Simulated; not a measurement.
## 2H-MoSTe monolayer in a perpendicular field

What dipole does a perpendicular field induce in the 2H-MoSTe monolayer, and does the gap follow? A positive field points along +c.

Calculated with an electronic-structure code; plane-wave DFT, PBE-D3(BJ), built-in PAW.

Report form: the programs' logs are mostly left out.

### 1. The starting structure

The cell holds 3 atoms: 1 Te, 1 Mo and 1 S. Its edges and angles: a = 3.365 Å, b = 3.365 Å, c = 37.999 Å, α = 90.0°, β = 90.0°, γ = 120.0°. Vacuum lies along c.

### 2. Relaxation

The starting cell is a guess, so the in-plane lattice and the atoms are relaxed first, with the slab cut off from its images along the normal.

File input.yaml:

```yaml
crystal:
  lattice:
    - [3.365, 0.0, 0.0]
    - [-1.6825, 2.9141754837, 0.0]
    - [0.0, 0.0, 37.999351553]
  atoms:
    - { symbol: Te, position: [0.3333333333, 0.6666666667, 0.4539551149] }
    - { symbol: Mo, position: [0.0, 0.0, 0.5065045491] }
    - { symbol: S, position: [0.3333333333, 0.6666666667, 0.5460448851] }
  periodic: [true, true, false]
kpoints:
  mp_grid: { grid: [12, 12, 1] }
hamiltonian:
  xc: pbe
  dispersion: d3bj
scf:
  occupations: { method: fermi_dirac, width: 0.05 }
  convergence: { dr2_threshold: 1.0e-09 }
relax:
  f_tol: 0.004
  max_steps: 90
  cell: {}
output:
  write_potential: true
  write_density: true
  volumetric_format: npy
```

The run is started by

```console
$ dft run input.yaml --threads 2 --pin off --max-ram 3072MiB --backend cpu --events-out ev --progress --plain --runs-dir out
```

Wall time 47 s (2 threads of Arm Neoverse V2, shared host); peak memory 0.59 GiB; 92 s of CPU time.

Step by step:

| step | energy less that of the first step (eV) | largest force component (eV/Å) | volume (Å³) |
| --- | --- | --- | --- |
| 1 | 0.0000 | 1.1466 | 372.63 |
| 2 | 0.1623 | 2.9070 | 367.14 |
| 3 | -0.0799 | 0.2758 | 365.48 |
| 4 | -0.0839 | 0.0449 | 364.35 |
| 5 | -0.0840 | 0.0031 | 364.28 |
| 6* | -0.0838 | 0.0031 | 364.28 |

Relaxation steps marked * repeat the geometry before them on a plane-wave basis chosen anew for their cell, so energy and pressure can jump there. Relaxation step 2 was tried and not accepted.

Forces are held to the 6 operations that the run works with; a distortion that breaks them can't arise in this run.

| cell as run | before | after | change |
| --- | --- | --- | --- |
| a (Å) | 3.365 | 3.327 | -1.1 % |
| b (Å) | 3.365 | 3.327 | -1.1 % |

The atoms that moved most (Å, along periodic axes as changes of fractional coordinates times the final cell, across vacuum about the mean position):

| atom | dx | dy | dz | length |
| --- | --- | --- | --- | --- |
| Te1 | 0.000 | 0.000 | 0.065 | 0.065 |
| S3 | 0.000 | 0.000 | -0.044 | 0.044 |
| Mo2 | 0.000 | 0.000 | -0.021 | 0.021 |

The relaxed structure:

```xyz
3
Lattice="3.3271 0.0000 0.0000 -1.6635 2.8813 0.0000 0.0000 0.0000 37.9994" Properties=species:S:1:pos:R:3
Te    0.0000    1.9209   17.3151
Mo    0.0000    0.0000   19.2260
S     0.0000    1.9209   20.7051
```

The lattice constant a goes from 3.365 to 3.327 Å.

### 3. Atoms held, field 0

A sawtooth potential applies the field, turning back in the middle of the vacuum. With the dipole correction the typed value is the field outside the slab. The induced dipole is small, so the SCF threshold is tight.

The cell differs from the one that the last finished run ended in (c 37.999 → 21.390 Å).

File input.yaml:

```yaml
crystal:
  lattice:
    - [3.3270891873, 0.0, 0.0]
    - [-1.6635445937, 2.8813437569, 0.0]
    - [0.0, 0.0, 21.3899196795]
  atoms:
    - { symbol: Te, position: [0.3333333333, 0.6666666667, 0.4207589432] }
    - { symbol: Mo, position: [0.0, 0.0, 0.5100926349] }
    - { symbol: S, position: [0.3333333333, 0.6666666667, 0.5792410568] }
kpoints:
  mp_grid: { grid: [18, 18, 1] }
  band_path:
    path: [[0, 0, 0], [0.5, 0, 0], [0.33333333, 0.33333333, 0], [0, 0, 0]]
    npoints: 16
hamiltonian:
  xc: pbe
  dispersion: d3bj
scf:
  occupations: { method: fermi_dirac, width: 0.02585 }
  convergence: { dr2_threshold: 1.0e-10 }
efield:
  axis: 3
  dipole_correction: true
  ramp_position: 0.97
  ramp_width: 0.06
  amplitude: 0
output:
  dos: { projected: true, e_range: [-6, 5] }
  write_potential: true
  write_density: true
  volumetric_format: npy
  elf: true
```

It took 14 s on 2 threads; peak memory 0.5 GiB; 27 s of CPU time.

This step gave:

```yaml
gap_on_the_k_mesh: 1.169 eV
dipole_along_the_normal: -0.07901 e·Å
gap_along_the_path: 1.150 eV
smallest_direct_gap_along_the_path: 1.513 eV
step_between_the_vacuum_levels: 1.491 eV
ionisation_energy_upper_face: 5.910 eV
electron_affinity_upper_face: 4.761 eV
ionisation_energy_lower_face: 4.419 eV
gap_the_smaller_of_path_and_mesh: 1.150 eV
```

Running mean over a fixed 2.5 Å (it still follows the layers) of the planar mean; the ramp of the sawtooth is left out. Electron's electrostatic potential energy less the Fermi level against z:

| z (Å) | electron's electrostatic potential energy less the Fermi level (eV) |
| --- | --- |
| 3.0 | 3.84 |
| 3.5 | 3.84 |
| 4.0 | 3.84 |
| 4.5 | 3.84 |
| 5.0 | 3.84 |
| 5.5 | 3.82 |
| 6.0 | 3.76 |
| 6.5 | 3.52 |
| 7.0 | 2.52 |
| 7.5 | 0.904 |
| 8.0 | -0.178 |
| 8.5 | -1.90 |
| 9.0 | -3.61 |
| 9.5 | -5.95 |
| 10.0 | -8.28 |
| 10.5 | -9.90 |
| 11.0 | -10.4 |
| 11.5 | -10.6 |
| 12.0 | -8.40 |
| 12.5 | -4.41 |
| 13.0 | -1.40 |
| 13.5 | 1.12 |
| 14.0 | 3.52 |
| 14.5 | 4.91 |
| 15.0 | 5.25 |
| 15.5 | 5.32 |
| 16.0 | 5.33 |
| 16.5 | 5.33 |
| 17.0 | 5.33 |
| 17.5 | 5.33 |
| 18.0 | 5.33 |

The density of states has structure finer than the step of the table below, so its rows give means over 0.2 eV, whole bins alone (the curve runs from -6 to 2.57 eV). Peaks (eV: height): -5.45: 12.0, -4.37: 21.2, -2.99: 6.37, -2.64: 8.17, -1.12: 8.38, 0.78: 7.18, 1.36: 7.18.

The density of states by energy, zero at the Fermi level of the run, which the smearing sets inside the gap; means over each step:

| energy (eV) | density of states (states/eV a cell) |
| --- | --- |
| -5.8 | 2.02 |
| -5.6 | 1.59 |
| -5.4 | 5.60 |
| -5.2 | 1.52 |
| -5.0 | 0.849 |
| -4.8 | 0.932 |
| -4.6 | 1.77 |
| -4.4 | 6.58 |
| -4.2 | 2.28 |
| -4.0 | 1.54 |
| -3.8 | 4.26 |
| -3.6 | 3.92 |
| -3.4 | 2.39 |
| -3.2 | 2.71 |
| -3.0 | 1.97 |
| -2.8 | 0.684 |
| -2.6 | 4.21 |
| -2.4 | 3.30 |
| -2.2 | 3.06 |
| -2.0 | 1.51 |
| -1.8 | 2.49 |
| -1.6 | 2.23 |
| -1.4 | 0.547 |
| -1.2 | 2.79 |
| -1.0 | 5.16 |
| -0.8 | 0.801 |
| -0.6 | 0.594 |
| -0.4 | 0 |
| -0.2 | 0 |
| 0.0 | 0 |
| 0.2 | 0 |
| 0.4 | 0 |
| 0.6 | 1.34 |
| 0.8 | 4.45 |
| 1.0 | 2.31 |
| 1.2 | 2.03 |
| 1.4 | 4.38 |
| 1.6 | 2.77 |
| 1.8 | 1.96 |
| 2.0 | 3.37 |
| 2.2 | 3.49 |
| 2.4 | 1.50 |

Projected DOS per atom over height of the atomic layer and energy from the Fermi level. Layers: Te Mo S from below.

Ten even steps from '_' (0.00 states/eV) to '@' (2.25 states/eV), each cell a mean:
```
..++::
..**==
::##..
::%%..
--@@..
______
______
______
__--..
--@@--
..==..
::==..
**--==
==::::
::==--
::++++
--==**
==++**
....::
......
--++##
--::..
```
Columns: height of the atomic layer (Å) from 9 to 12.4 (not evenly spaced); rows upwards: energy from the Fermi level (eV) from -5.96 to 2.5.

The electronic bands at the labelled points (eV, zero at the Fermi level of the run, which the smearing sets inside the gap):

| point | band 15 | band 16 | band 17 | band 18 | band 19 | band 20 | band 21 | band 22 |
| --- | --- | --- | --- | --- | --- | --- | --- | --- |
| Γ | -3.17 | -1.50 | -1.50 | -0.58 | 2.03 | 2.03 | 3.16 | 3.16 |
| halfway | -3.21 | -2.41 | -1.65 | -1.21 | 0.82 | 1.64 | 2.10 | 3.04 |
| M | -3.60 | -2.65 | -1.33 | -1.11 | 1.15 | 1.25 | 2.63 | 3.25 |
| halfway | -3.76 | -2.97 | -2.58 | -0.93 | 0.91 | 1.63 | 2.28 | 3.03 |
| K | -3.99 | -3.73 | -2.68 | -0.90 | 0.61 | 1.58 | 2.34 | 3.69 |
| halfway | -3.62 | -2.33 | -2.15 | -1.02 | 0.62 | 1.38 | 1.89 | 3.01 |
| Γ | -3.17 | -1.50 | -1.50 | -0.58 | 2.03 | 2.03 | 3.16 | 3.16 |

ELF in the ca plane at fractional y = 0.667, with atoms of Te and S within 0.2 Å of it. It is the smooth field of the valence electrons, not physical close to the nuclei.

Ten even steps from '0' (0.00) to '9' (0.93), each cell a mean:
```
00000000000000001234442123213321000000000000
00000000000000000123332123212210000000000000
00000000000000124555554222235654310000000000
00000000000001367764455422378888752100000000
00000000000013688741135422586589985200000000
00000000000024788620014422672069986310000000
00000000000014788630024422674279986310000000
00000000000012578753345422488899874100000000
00000000000000246765555322257877531000000000
```
Columns run along c (16.0 Å, from fractional 0.09 to 0.84 of the cell), rows up along a (3.3 Å). Atoms in or near the plane, at fractional coordinates: Te at (0.42, 0.33), S at (0.58, 0.33).

Electrostatic potential energy in the ca plane at fractional y = 0.667, with atoms of Te and S within 0.2 Å of it. With pseudopotentials it is smooth inside the atoms' cores, unlike the true potential.

Ten even steps from '0' (-25 eV) to '9' (6 eV), each cell a mean:
```
99999999999999999887787643578899999999999999
99999999999999999988887643478999999999999999
99999999999999999876677755677889999999999999
99999999999999998632336777764347999999999999
99999999999999998448853788730004899999999999
99999999999999997379982688710002899999999999
99999999999999997369972688710003899999999999
99999999999999998525524777751026999999999999
99999999999999999753357766676678999999999999
```
Columns run along c (16.0 Å, from fractional 0.09 to 0.84 of the cell; values clipped at the 3rd and 97th percentile), rows up along a (3.3 Å). Atoms in or near the plane, at fractional coordinates: Te at (0.42, 0.33), S at (0.58, 0.33).

Valence density in the ca plane at fractional y = 0.667, with atoms of Te and S within 0.2 Å of it. It is the smooth field of the valence electrons, not physical close to the nuclei.

Ten steps, logarithmic in the rise over the least value, from '0' (0 e/Å³) to '9' (14 e/Å³), each cell a mean:
```
00000000000011222223332211000000000000000000
00000000000001112223332111000000000000000000
00000000000012222222322222100000000000000000
00000000000123454322223343210000000000000000
00000000000135886322224444320000000000000000
00000000000237998422234424421000000000000000
00000000000236997422234434421000000000000000
00000000000124665322223444310000000000000000
00000000000112333222222332100000000000000000
```
Columns run along c (16.0 Å, from fractional 0.17 to 0.92 of the cell), rows up along a (3.3 Å). Atoms in or near the plane, at fractional coordinates: Te at (0.42, 0.33), S at (0.58, 0.33).

The gap is 1.15 eV, with the valence edge 5.91 eV and the conduction edge 4.76 eV under the upper vacuum level. Spin-orbit coupling, left out in this run, matters for the bands of elements this heavy.

### 4. Single point, field 0.1 V/Å

Edit input.yaml of step 3 so:

```diff
@@ -25,5 +25,4 @@
   ramp_width: 0.06
-  amplitude: 0
+  amplitude: 0.1
 output:
-  dos: { projected: true, e_range: [-6, 5] }
   write_potential: true
@@ -31,2 +30 @@
   volumetric_format: npy
-  elf: true
```

The job ended after 15 s (2 threads; peak memory 0.49 GiB).

The dipole is -0.0487 e·Å, 0.0304 e·Å from its value without field, and the gap 1.132 eV.

### 5. Atoms held, field -0.1 V/Å

Edit input.yaml of step 4 so:

```diff
@@ -25,3 +25,3 @@
   ramp_width: 0.06
-  amplitude: 0.1
+  amplitude: -0.1
 output:
```

It took 14 s on 2 threads; peak memory 0.49 GiB.

The dipole is -0.109 e·Å, -0.0303 e·Å from its value without field, and the gap 1.167 eV.

### 6. Response, atoms held

This step: plane-wave DFT, PBE-D3(BJ), built-in PAW; response to a field along the normal, atoms held.

The dipoles give the slope, and the difference of two potentials shows where the field is screened.

This step gave:

```yaml
equivalent_conductor_thickness_p_eps_0ae: 5.728 Å
distance_between_the_outer_atoms: 3.390 Å
```

Dipole of the cell against applied field:

| applied field (V/Å) | dipole of the cell (e·Å) |
| --- | --- |
| -0.1000 | -0.109 |
| 0.0000 | -0.0790 |
| 0.1000 | -0.0487 |

Local field over the applied field, running mean. From the potentials at -0.1 and 0.1 V/Å; running mean over 2.5 Å. Table of local field over applied field by z:

z (Å), local field over applied field and a bar:
```
     4.01      0.999 ##############################
     4.31      0.998 ##############################
     4.75      0.994 ##############################
     5.05      0.990 ##############################
     5.50      0.975 #############################
     5.79      0.955 #############################
     6.24      0.901 ###########################
     6.54      0.841 #########################
     6.83      0.759 #######################
     7.28      0.612 ##################
     7.58      0.509 ###############
     8.02      0.354 ##########
     8.32      0.257 #######
     8.76      0.135 ###
     9.06      0.082 ##
     9.36      0.054 #
     9.80      0.039 
    10.10      0.033 
    10.55      0.030 
    10.84      0.034 
    11.29      0.052 #
    11.59      0.068 #
    12.03      0.110 ##
    12.33      0.166 ####
    12.63      0.245 #######
    13.07      0.390 ###########
    13.37      0.495 ##############
    13.81      0.649 ###################
    14.11      0.746 ######################
    14.56      0.866 ##########################
    14.85      0.920 ############################
    15.15      0.955 #############################
    15.60      0.981 #############################
    15.89      0.990 ##############################
    16.34      0.996 ##############################
    16.64      0.998 ##############################
    17.08      0.999 ##############################
    17.38      1.000 ##############################
```

Electrons, planar mean, per unit field. Table of induced electron density by z:

z (Å), induced electron density (e/Å³ per V/Å) and a bar from the least value:
```
      4.5    0.00001 ###############
      5.0    0.00004 ################
      5.5    0.00012 ################
      6.0    0.00033 #################
      6.5    0.00082 ###################
      7.0    0.00186 ########################
      7.5    0.00325 ##############################
      8.0    0.00294 #############################
      8.5    0.00075 ###################
      9.0    0.00069 ##################
      9.5    0.00042 #################
     10.0   -0.00063 #############
     10.5   -0.00039 ##############
     11.0    0.00054 ##################
     11.5    0.00010 ################
     12.0   -0.00071 ############
     12.5   -0.00084 ############
     13.0   -0.00272 ###
     13.5   -0.00342 
     14.0   -0.00189 #######
     14.5   -0.00078 ############
     15.0   -0.00029 ##############
     15.5   -0.00010 ###############
     16.0   -0.00004 ###############
     16.5   -0.00001 ###############
     17.0    0.00000 ###############
```

The smaller of the gaps on the path and on the k-mesh, counted as 0 under 0.03 eV. Gap against applied field:

| applied field (V/Å) | gap (eV) |
| --- | --- |
| -0.1000 | 1.17 |
| 0.0000 | 1.15 |
| 0.1000 | 1.13 |

By hand: between -0.1 and 0.1 V/Å the dipole changes by 0.06069 e·Å, a slope of 0.3034 e·Å²/V. A perfect conductor of thickness t has p = ε₀AEt, so t = 180.95 × 0.3034 / 9.586 = 5.73 Å (e/ε₀ = 180.95 V·Å, A in Å²).

The induced dipole is that of a conductor 5.73 Å thick.

### 7. Summary of results

```
gap without field                          : 1.15 eV
ionisation energy, upper face              : 5.91 eV
electron affinity, upper face              : 4.76 eV
step between the vacuum levels             : 1.49 eV
equivalent conductor thickness, atoms held : 5.73 Å
```

What this shows: The induced dipole equals that of a perfect conductor 5.73 Å thick, while the outer atoms lie 3.39 Å apart; an out-of-plane ε follows only once a thickness t is chosen, by 1 − 1/ε = 5.73 Å / t. The two faces differ: the vacuum level above lies 1.49 eV higher than the one below. The gap goes from 1.15 eV to 1.17 eV at -0.1 V/Å. Semilocal functionals give gaps that are too small, and excitons are not included. Spin-orbit coupling is left out, which matters for the bands of elements this heavy.

[Logs are printed without paths, hosts, clocks, repeated set-up lines and the standing remarks that a program may print on its own settings, such as how far it seeks lower states.]

[Hosts, paths, dates, database ids (printed as entryN), source tags and the programs' standing remarks are cut or masked in the printed files.]

[Maps of the electrostatic potential energy from the program leave out the sawtooth potential of an applied field or a dipole correction, so their vacuum need not be flat; planar profiles and work functions include it.]

[The density of states shown here was stored with 400 of the rows of the run's finer table, so its peaks can read low, often by over a quarter, or be missed, and its means over a window can be off by a tenth or more.]
